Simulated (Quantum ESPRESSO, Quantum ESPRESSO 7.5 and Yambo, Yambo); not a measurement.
## SnS2 (1T monolayer): G0W0 with Yambo, start to end

Aim: the G0W0 gap of SnS2 (1T monolayer) on PBE, step by step.

Program: Quantum ESPRESSO 7.5 and Yambo 5.3.0. Level of theory: PBE and many-body steps on it, plane waves. Results are calculated unless marked as measured.

### Step 1. The structure

The cell holds 3 atoms: 1 Sn and 2 S. Cell: a = 3.705 Å, b = 3.705 Å, c = 15.000 Å, α = 90.0°, β = 90.0°, γ = 120.0°. Vacuum lies along c.

The structure was relaxed with PBE. The runs that relaxed it are not among those shown.

### Step 2. Ground state

This step: Quantum ESPRESSO 7.5; DFT, PBE, plane waves, norm-conserving pseudopotentials.

The ground-state density comes first.

File pw.in:

```
&control
  calculation = 'scf'
  prefix = 'x'
  outdir = 'o'
  pseudo_dir = 'pseudo'
/
&system
  ibrav = 0
  nat = 3
  ntyp = 2
  ecutwfc = 84.0
  nbnd = 22
  force_symmorphic = .true.
/
&electrons
  conv_thr = 1e-10
  electron_maxstep = 80
  mixing_beta = 0.5
/
ATOMIC_SPECIES
  Sn 118.71 Sn.upf
  S 32.06 S.upf
CELL_PARAMETERS angstrom
  3.7049653997 0.0000000001 0.0000000000
  -1.8524826999 3.2085941562 0.0000000000
  0.0000000000 0.0000000000 15.0000000000
ATOMIC_POSITIONS crystal
  Sn 0.0000000000 0.0000000000 0.5000000000
  S 0.3333333333 0.6666666667 0.5986856622
  S 0.6666666667 0.3333333333 0.4013143378
K_POINTS automatic
  9 9 1 0 0 0
```

Run with:

```sh
> OMP_NUM_THREADS=1 mpirun -n 4 pw.x -nk 4 -in pw.in > pw.out
```

What it wrote:

```text
Program PWSCF v.7.5 starts

     This program is part of the open-source Quantum ESPRESSO suite
     for quantum simulation of materials; please cite
         "P. Giannozzi et al., J. Phys.:Condens. Matter 21 395502 (2009);
         "P. Giannozzi et al., J. Phys.:Condens. Matter 29 465901 (2017);
         "P. Giannozzi et al., J. Chem. Phys. 152 154105 (2020);
     in publications or presentations arising from this work. More details at
     Message from routine setup:
     using ibrav=0 with symmetry is DISCOURAGED, use correct ibrav instead

     G-vector sticks info

     bravais-lattice index     =            0
     lattice parameter (alat)  =       7.0014  a.u.
     unit-cell volume          =    1203.3357 (a.u.)^3
     number of atoms/cell      =            3
     number of atomic types    =            2
     number of electrons       =        34.00
     number of Kohn-Sham states=           22
     kinetic-energy cutoff     =      84.0000  Ry
     charge density cutoff     =     336.0000  Ry
     scf convergence threshold =      1.0E-10
     mixing beta               =       0.5000
     number of iterations used =            8  plain     mixing
     Exchange-correlation= PBE
                           (   1   4   3   4   0   0   0)

     celldm(1)=   7.001370  celldm(2)=   0.000000  celldm(3)=   0.000000
     celldm(4)=   0.000000  celldm(5)=   0.000000  celldm(6)=   0.000000

     crystal axes: (cart. coord. in units of alat)
               a(1) = (   1.000000   0.000000   0.000000 )
               a(2) = (  -0.500000   0.866025   0.000000 )
               a(3) = (   0.000000   0.000000   4.048621 )

     reciprocal axes: (cart. coord. in units 2 pi/alat)
               b(1) = (  1.000000  0.577350 -0.000000 )
               b(2) = ( -0.000000  1.154701  0.000000 )
               b(3) = (  0.000000 -0.000000  0.246998 )
     Pseudo is Norm-conserving + core correction, Zval = 22.0
     Generated using ONCVPSP code by D. R. Hamann
     Using radial grid of 1628 points,  6 beta functions with:
     Pseudo is Norm-conserving + core correction, Zval =  6.0
     Generated using ONCVPSP code by D. R. Hamann
     Using radial grid of 1146 points,  6 beta functions with:
     Sn               22.00   118.71000     Sn( 1.00)
     S                 6.00    32.06000     S ( 1.00)

     12 Sym. Ops., with inversion, found

   Cartesian axes

     site n.     atom                  positions (alat units)
         1        Sn     tau(   1) = (   0.0000000   0.0000000   2.0243104  )
         2        S      tau(   2) = (  -0.0000000   0.5773503   2.4238512  )
         3        S      tau(   3) = (   0.5000000   0.2886751   1.6247696  )

     number of k points=    12
                       cart. coord. in units 2pi/alat
        k(    1) = (   0.0000000   0.0000000   0.0000000), wk =   0.0246914
        k(    2) = (  -0.0000000   0.1283001   0.0000000), wk =   0.1481481
        k(    3) = (  -0.0000000   0.2566001   0.0000000), wk =   0.1481481
        k(    4) = (  -0.0000000   0.3849002   0.0000000), wk =   0.1481481
        k(    5) = (  -0.0000000   0.5132002   0.0000000), wk =   0.1481481
        k(    6) = (   0.1111111   0.1924501   0.0000000), wk =   0.1481481
        k(    7) = (   0.1111111   0.3207501   0.0000000), wk =   0.2962963
        k(    8) = (   0.1111111   0.4490502   0.0000000), wk =   0.2962963
        k(    9) = (   0.1111111   0.5773503   0.0000000), wk =   0.1481481
        k(   10) = (   0.2222222   0.3849002   0.0000000), wk =   0.1481481
        k(   11) = (   0.2222222   0.5132002   0.0000000), wk =   0.2962963
        k(   12) = (   0.3333333   0.5773503   0.0000000), wk =   0.0493827

     Dense  grid:   125187 G-vectors     FFT dimensions: (  45,  45, 180)

     Initial potential from superposition of free atoms

     starting charge      33.9984, renormalised to      34.0000
     Starting wfcs are   21 randomized atomic wfcs +    1 random wfcs

     per-process dynamical memory:   102.7 Mb

     Self-consistent Calculation

     iteration #  1     ecut=    84.00 Ry     beta= 0.50

     Threshold (ethr) on eigenvalues was too large:
     Diagonalizing with lowered threshold

     total energy              =    -487.33430197 Ry
     estimated scf accuracy    <       0.13701813 Ry

     iteration #  2     ecut=    84.00 Ry     beta= 0.50

     total energy              =    -487.36248293 Ry
     estimated scf accuracy    <       0.03142778 Ry

     iteration #  3     ecut=    84.00 Ry     beta= 0.50

     total energy              =    -487.36932554 Ry
     estimated scf accuracy    <       0.00343141 Ry

     iteration #  4     ecut=    84.00 Ry     beta= 0.50

     total energy              =    -487.36970032 Ry
     estimated scf accuracy    <       0.00038699 Ry

     iteration #  5     ecut=    84.00 Ry     beta= 0.50

     total energy              =    -487.36971679 Ry
     estimated scf accuracy    <       0.00001544 Ry

     iteration #  6     ecut=    84.00 Ry     beta= 0.50

     total energy              =    -487.36972084 Ry
     estimated scf accuracy    <       0.00000105 Ry

     iteration #  7     ecut=    84.00 Ry     beta= 0.50

     total energy              =    -487.36972109 Ry
     estimated scf accuracy    <       0.00000009 Ry

     iteration #  8     ecut=    84.00 Ry     beta= 0.50

     total energy              =    -487.36972111 Ry
     estimated scf accuracy    <       0.00000003 Ry

     iteration #  9     ecut=    84.00 Ry     beta= 0.50

     total energy              =    -487.36972111 Ry
     estimated scf accuracy    <          6.4E-10 Ry

     iteration # 10     ecut=    84.00 Ry     beta= 0.50

     total energy              =    -487.36972111 Ry
     estimated scf accuracy    <          2.3E-10 Ry

     iteration # 11     ecut=    84.00 Ry     beta= 0.50

     End of self-consistent calculation

          k = 0.0000 0.0000 0.0000 ( 15641 PWs)   bands (ev):

  -130.2407 -86.0157 -86.0157 -86.0130 -22.2291 -22.2291 -22.1961 -22.1729
   -22.1729 -14.6974 -13.0124  -6.2774  -2.2021  -1.9342  -1.9342  -1.5747
    -1.5747   0.8249   2.3262   3.9262   3.9262   4.8757

          k =-0.0000 0.1283 0.0000 ( 15663 PWs)   bands (ev):

  -130.2408 -86.0158 -86.0157 -86.0129 -22.2354 -22.2229 -22.1915 -22.1771
   -22.1727 -14.5677 -12.9217  -6.3248  -2.8190  -2.2879  -2.1446  -2.0462
    -1.4791   1.2564   2.9110   3.8010   4.2076   5.1554

          k =-0.0000 0.2566 0.0000 ( 15634 PWs)   bands (ev):

  -130.2407 -86.0159 -86.0157 -86.0129 -22.2537 -22.2094 -22.1895 -22.1753
   -22.1690 -14.1930 -12.6901  -6.6175  -4.1052  -2.9058  -2.8521  -2.0186
    -1.5042   1.2009   3.3362   4.5912   4.7617   5.4450

          k =-0.0000 0.3849 0.0000 ( 15634 PWs)   bands (ev):

     [... further k-points ...]

     highest occupied, lowest unoccupied level (ev):    -1.4791    0.1481

!    total energy              =    -487.36972111 Ry
     estimated scf accuracy    <          9.3E-11 Ry

     The total energy is the sum of the following terms:
     one-electron contribution =   -1257.90749397 Ry
     hartree contribution      =     619.66934249 Ry
     xc contribution           =     -66.73088925 Ry
     ewald contribution        =     217.59931962 Ry

     convergence has been achieved in  11 iterations

     XML data file, charge density, pseudopotentials, collected wavefunctions

=------------------------------------------------------------------------------=
   JOB DONE.
=------------------------------------------------------------------------------=
```

Wall time 29 s (4 MPI ranks of Arm Neoverse V1, shared host); peak memory 0.66 GiB.

This step gave:

- total energy: -6631.0029 eV
- gap: 1.627 eV
- k of the valence top: 0, 0.1111, 0
- k of the conduction bottom: 0, 0.4444, 0
- least direct gap: 1.844 eV

The gap is indirect, with the least direct gap 0.22 eV higher.

### Step 3. Bands along the symmetry lines

Levels along a band path, at the cheap level, show where the edges lie and whether the meshes to come will hold them.

File pw.in:

```
&control
  calculation = 'bands'
  prefix = 'x'
  outdir = 'o'
  pseudo_dir = 'pseudo'
/
&system
  ibrav = 0
  nat = 3
  ntyp = 2
  ecutwfc = 84.0
  nbnd = 23
  force_symmorphic = .true.
/
&electrons
  conv_thr = 1e-9
  electron_maxstep = 80
  diago_full_acc = .true.
  diago_thr_init = 5e-6
/
ATOMIC_SPECIES
  Sn 118.71 Sn.upf
  S 32.06 S.upf
CELL_PARAMETERS angstrom
  3.7049653997 0.0000000001 0.0000000000
  -1.8524826999 3.2085941562 0.0000000000
  0.0000000000 0.0000000000 15.0000000000
ATOMIC_POSITIONS crystal
  Sn 0.0000000000 0.0000000000 0.5000000000
  S 0.3333333333 0.6666666667 0.5986856622
  S 0.6666666667 0.3333333333 0.4013143378
K_POINTS crystal
  25
  0.00000000 0.00000000 0.00000000 1
  0.06250000 0.00000000 0.00000000 1
  0.12500000 0.00000000 0.00000000 1
  0.18750000 0.00000000 0.00000000 1
  0.25000000 0.00000000 0.00000000 1
  0.31250000 0.00000000 0.00000000 1
  0.37500000 0.00000000 0.00000000 1
  0.43750000 0.00000000 0.00000000 1
  0.50000000 0.00000000 0.00000000 1
  0.47916667 0.04166667 0.00000000 1
  0.45833333 0.08333333 0.00000000 1
  0.43750000 0.12500000 0.00000000 1
  0.41666666 0.16666666 0.00000000 1
  0.39583333 0.20833333 0.00000000 1
  0.37500000 0.25000000 0.00000000 1
  0.35416666 0.29166666 0.00000000 1
  0.33333333 0.33333333 0.00000000 1
  0.29166666 0.29166666 0.00000000 1
  0.25000000 0.25000000 0.00000000 1
  0.20833333 0.20833333 0.00000000 1
  0.16666666 0.16666666 0.00000000 1
  0.12500000 0.12500000 0.00000000 1
  0.08333333 0.08333333 0.00000000 1
  0.04166667 0.04166667 0.00000000 1
  0.00000000 0.00000000 0.00000000 1
```

What it wrote:

```text
[banner, memory and clock lines left out]
Program PWSCF v.7.5 starts

     Atomic positions and unit cell read from directory:
     o/x.save/

     Message from routine setup:
     using ibrav=0 with symmetry is DISCOURAGED, use correct ibrav instead

     G-vector sticks info

     bravais-lattice index     =            0
     lattice parameter (alat)  =       7.0014  a.u.
     unit-cell volume          =    1203.3357 (a.u.)^3
     number of atoms/cell      =            3
     number of atomic types    =            2
     number of electrons       =        34.00
     number of Kohn-Sham states=           23
     kinetic-energy cutoff     =      84.0000  Ry
     charge density cutoff     =     336.0000  Ry
     Exchange-correlation= PBE
                           (   1   4   3   4   0   0   0)

     celldm(1)=   7.001370  celldm(2)=   0.000000  celldm(3)=   0.000000
     celldm(4)=   0.000000  celldm(5)=   0.000000  celldm(6)=   0.000000

     crystal axes: (cart. coord. in units of alat)
               a(1) = (   1.000000   0.000000   0.000000 )
               a(2) = (  -0.500000   0.866025   0.000000 )
               a(3) = (   0.000000   0.000000   4.048621 )

     reciprocal axes: (cart. coord. in units 2 pi/alat)
               b(1) = (  1.000000  0.577350 -0.000000 )
               b(2) = ( -0.000000  1.154701  0.000000 )
               b(3) = (  0.000000 -0.000000  0.246998 )
     Pseudo is Norm-conserving + core correction, Zval = 22.0
     Generated using ONCVPSP code by D. R. Hamann
     Using radial grid of 1628 points,  6 beta functions with:
     Pseudo is Norm-conserving + core correction, Zval =  6.0
     Generated using ONCVPSP code by D. R. Hamann
     Using radial grid of 1146 points,  6 beta functions with:
     Sn               22.00   118.71000     Sn( 1.00)
     S                 6.00    32.06000     S ( 1.00)

     12 Sym. Ops., with inversion, found

   Cartesian axes

     site n.     atom                  positions (alat units)
         1        Sn     tau(   1) = (   0.0000000   0.0000000   2.0243104  )
         2        S      tau(   2) = (  -0.0000000   0.5773503   2.4238512  )
         3        S      tau(   3) = (   0.5000000   0.2886751   1.6247696  )

     number of k points=    25
                       cart. coord. in units 2pi/alat
        k(    1) = (   0.0000000   0.0000000   0.0000000), wk =   0.0800000
        k(    2) = (   0.0625000   0.0360844   0.0000000), wk =   0.0800000
        k(    3) = (   0.1250000   0.0721688   0.0000000), wk =   0.0800000
[...]
[... 13 further rows ...]
        k(   24) = (   0.0416667   0.0721688   0.0000000), wk =   0.0800000
        k(   25) = (   0.0000000   0.0000000   0.0000000), wk =   0.0800000

     Dense  grid:   125187 G-vectors     FFT dimensions: (  45,  45, 180)

     The potential is recalculated from file :
     o/x.save/charge-density

     Starting wfcs are   21 randomized atomic wfcs +    2 random wfcs

     Band Structure Calculation

     End of band structure calculation

          k = 0.0000 0.0000 0.0000 ( 15641 PWs)   bands (ev):

  -130.2408 -86.0158 -86.0158 -86.0130 -22.2292 -22.2292 -22.1962 -22.1730
   -22.1730 -14.6974 -13.0124  -6.2774  -2.2021  -1.9343  -1.9343  -1.5747
    -1.5747   0.8248   2.3261   3.9261   3.9261   4.8757   5.2000

          k = 0.0625 0.0361 0.0000 ( 15649 PWs)   bands (ev):

  -130.2408 -86.0158 -86.0158 -86.0130 -22.2312 -22.2272 -22.1947 -22.1743
[...]
-1.5212   1.0121   2.5643   3.8294   4.0212   4.9802   5.2291

          k = 0.1250 0.0722 0.0000 ( 15665 PWs)   bands (ev):

[...]
-1.4733   1.3086   2.9922   3.8455   4.2732   5.2071   5.3327

[...]
k = 0.0417 0.0722 0.0000 ( 15655 PWs)   bands (ev):

[...]
-1.5581   1.0627   2.6356   3.7999   4.0580   5.0115   5.2388

          k = 0.0000 0.0000 0.0000 ( 15641 PWs)   bands (ev):

  -130.2408 -86.0158 -86.0158 -86.0130 -22.2292 -22.2292 -22.1962 -22.1730
   -22.1730 -14.6974 -13.0124  -6.2774  -2.2021  -1.9343  -1.9343  -1.5747
    -1.5747   0.8248   2.3261   3.9261   3.9261   4.8757   5.2000

     XML data file, pseudopotentials, collected wavefunctions
```

Wall time 17 s (4 MPI ranks); peak memory 0.48 GiB.

This step gave:

```yaml
gap: 1.564 eV
k_of_the_valence_top: 0.125, 0, 0
k_of_the_conduction_bottom: 0.5, 0, 0
least_direct_gap: 1.797 eV
```

The gap is 1.564 eV, −0.064 eV from the run before at this level.

Electronic bands along the path, in eV, zero at the top of the highest filled band:

```tsv
point	band 14	band 15	band 16	band 17	band 18	band 19	band 20	band 21
Γ	-0.46	-0.46	-0.10	-0.10	2.30	3.80	5.40	5.40
halfway	-1.60	-1.51	-0.51	-0.06	2.53	4.88	6.21	6.35
M	-2.16	-1.90	-0.43	-0.23	1.56	4.80	6.41	6.43
halfway	-2.92	-2.21	-0.65	-0.39	2.30	5.80	6.20	6.68
K	-3.41	-2.99	-0.56	-0.56	2.64	6.18	6.18	7.45
halfway	-2.55	-1.20	-0.74	-0.27	2.81	5.53	5.91	6.33
Γ	-0.46	-0.46	-0.10	-0.10	2.30	3.80	5.40	5.40
```

### Step 4. Empty states on the mesh, 6×6×1 mesh, 484 bands

The sums over transitions need many empty states on a uniform mesh; this step solves for them.

File pw.in:

```
&control
  calculation = 'nscf'
  prefix = 'x'
  outdir = 'o'
  pseudo_dir = 'pseudo'
/
&system
  ibrav = 0
  nat = 3
  ntyp = 2
  ecutwfc = 84.0
  nbnd = 484
  force_symmorphic = .true.
/
&electrons
  conv_thr = 1e-9
  electron_maxstep = 80
  diago_full_acc = .true.
  diago_thr_init = 5e-6
/
ATOMIC_SPECIES
  Sn 118.71 Sn.upf
  S 32.06 S.upf
CELL_PARAMETERS angstrom
  3.7049653997 0.0000000001 0.0000000000
  -1.8524826999 3.2085941562 0.0000000000
  0.0000000000 0.0000000000 15.0000000000
ATOMIC_POSITIONS crystal
  Sn 0.0000000000 0.0000000000 0.5000000000
  S 0.3333333333 0.6666666667 0.5986856622
  S 0.6666666667 0.3333333333 0.4013143378
K_POINTS automatic
  6 6 1 0 0 0
```

What it wrote:

```text
[banner, memory and clock lines left out]
Program PWSCF v.7.5 starts

     Atomic positions and unit cell read from directory:
     o/x.save/

     Message from routine setup:
     using ibrav=0 with symmetry is DISCOURAGED, use correct ibrav instead

     G-vector sticks info

     bravais-lattice index     =            0
     lattice parameter (alat)  =       7.0014  a.u.
     unit-cell volume          =    1203.3357 (a.u.)^3
     number of atoms/cell      =            3
     number of atomic types    =            2
     number of electrons       =        34.00
     number of Kohn-Sham states=          484
     kinetic-energy cutoff     =      84.0000  Ry
     charge density cutoff     =     336.0000  Ry
     Exchange-correlation= PBE
                           (   1   4   3   4   0   0   0)

     celldm(1)=   7.001370  celldm(2)=   0.000000  celldm(3)=   0.000000
     celldm(4)=   0.000000  celldm(5)=   0.000000  celldm(6)=   0.000000

     crystal axes: (cart. coord. in units of alat)
               a(1) = (   1.000000   0.000000   0.000000 )
               a(2) = (  -0.500000   0.866025   0.000000 )
               a(3) = (   0.000000   0.000000   4.048621 )

     reciprocal axes: (cart. coord. in units 2 pi/alat)
               b(1) = (  1.000000  0.577350 -0.000000 )
               b(2) = ( -0.000000  1.154701  0.000000 )
               b(3) = (  0.000000 -0.000000  0.246998 )
     Pseudo is Norm-conserving + core correction, Zval = 22.0
     Generated using ONCVPSP code by D. R. Hamann
     Using radial grid of 1628 points,  6 beta functions with:
     Pseudo is Norm-conserving + core correction, Zval =  6.0
     Generated using ONCVPSP code by D. R. Hamann
     Using radial grid of 1146 points,  6 beta functions with:
     Sn               22.00   118.71000     Sn( 1.00)
     S                 6.00    32.06000     S ( 1.00)

     12 Sym. Ops., with inversion, found

   Cartesian axes

     site n.     atom                  positions (alat units)
         1        Sn     tau(   1) = (   0.0000000   0.0000000   2.0243104  )
         2        S      tau(   2) = (  -0.0000000   0.5773503   2.4238512  )
         3        S      tau(   3) = (   0.5000000   0.2886751   1.6247696  )

     number of k points=     7
                       cart. coord. in units 2pi/alat
        k(    1) = (   0.0000000   0.0000000   0.0000000), wk =   0.0555556
        k(    2) = (  -0.0000000   0.1924501   0.0000000), wk =   0.3333333
        k(    3) = (  -0.0000000   0.3849002   0.0000000), wk =   0.3333333
        k(    4) = (   0.0000000  -0.5773503   0.0000000), wk =   0.1666667
        k(    5) = (   0.1666667   0.2886751   0.0000000), wk =   0.3333333
        k(    6) = (   0.1666667   0.4811252   0.0000000), wk =   0.6666667
        k(    7) = (   0.3333333   0.5773503   0.0000000), wk =   0.1111111

     Dense  grid:   125187 G-vectors     FFT dimensions: (  45,  45, 180)

     The potential is recalculated from file :
     o/x.save/charge-density

     Starting wfcs are   21 randomized atomic wfcs +  463 random wfcs

     Band Structure Calculation

     End of band structure calculation

          k = 0.0000 0.0000 0.0000 ( 15641 PWs)   bands (ev):

  -130.2408 -86.0158 -86.0158 -86.0130 -22.2292 -22.2292 -22.1962 -22.1730
   -22.1730 -14.6974 -13.0124  -6.2774  -2.2021  -1.9343  -1.9343  -1.5747
    -1.5747   0.8248   2.3261   3.9261   3.9261   4.8757   5.2000   6.6533
[...]
[... 49 further rows ...]
[...]
109.0007 109.0007 109.1004 109.1004

          k =-0.0000 0.1925 0.0000 ( 15646 PWs)   bands (ev):

[...]
[... 49 further rows ...]
[...]
108.7750 108.9308 108.9478 109.1651

          k =-0.0000 0.3849 0.0000 ( 15634 PWs)   bands (ev):

[...]
26.9084  27.2308  27.4693  27.5181  27.7539  28.0785  28.4088  28.5305
     [... 49 further rows ...]
   106.9630 107.0357 107.1228 107.4045 107.8856 107.8968 108.1647 108.2829
   108.4402 108.5147 108.6621 108.7950

          k = 0.0000-0.5774 0.0000 ( 15632 PWs)   bands (ev):

     [... further k-points ...]

     highest occupied, lowest unoccupied level (ev):    -1.4729    0.0902

     XML data file, pseudopotentials, collected wavefunctions
```

Run time: 4.9 min. Hardware: 4 MPI ranks; peak memory 2.8 GiB.

This step gave:

```
gap                                                           : 1.563 eV
k of the valence top                                          : 0, 0.1667, 0
k of the conduction bottom                                    : 0, -0.5, 0
least direct gap                                              : 1.797 eV
k points computed                                             : 7
lowest point of the top converged band, above the valence top : 108.4429 eV
```

On this mesh the gap is 1.563 eV.

(Continued in part 2 of 2.)

[Paths, hosts, dates, memory and timing lines, banners, echoed tables and standing remarks are left out of the program output.]

[Logs are printed without paths, hosts, clocks, repeated set-up lines and the standing remarks that a program may print on its own settings, such as how far it seeks lower states.]

[Runs of the session that timed out or met a known fault of the program may be left out.]

[Hosts, paths, dates, database ids (printed as entryN), source tags and the programs' standing remarks are cut or masked in the printed files.]
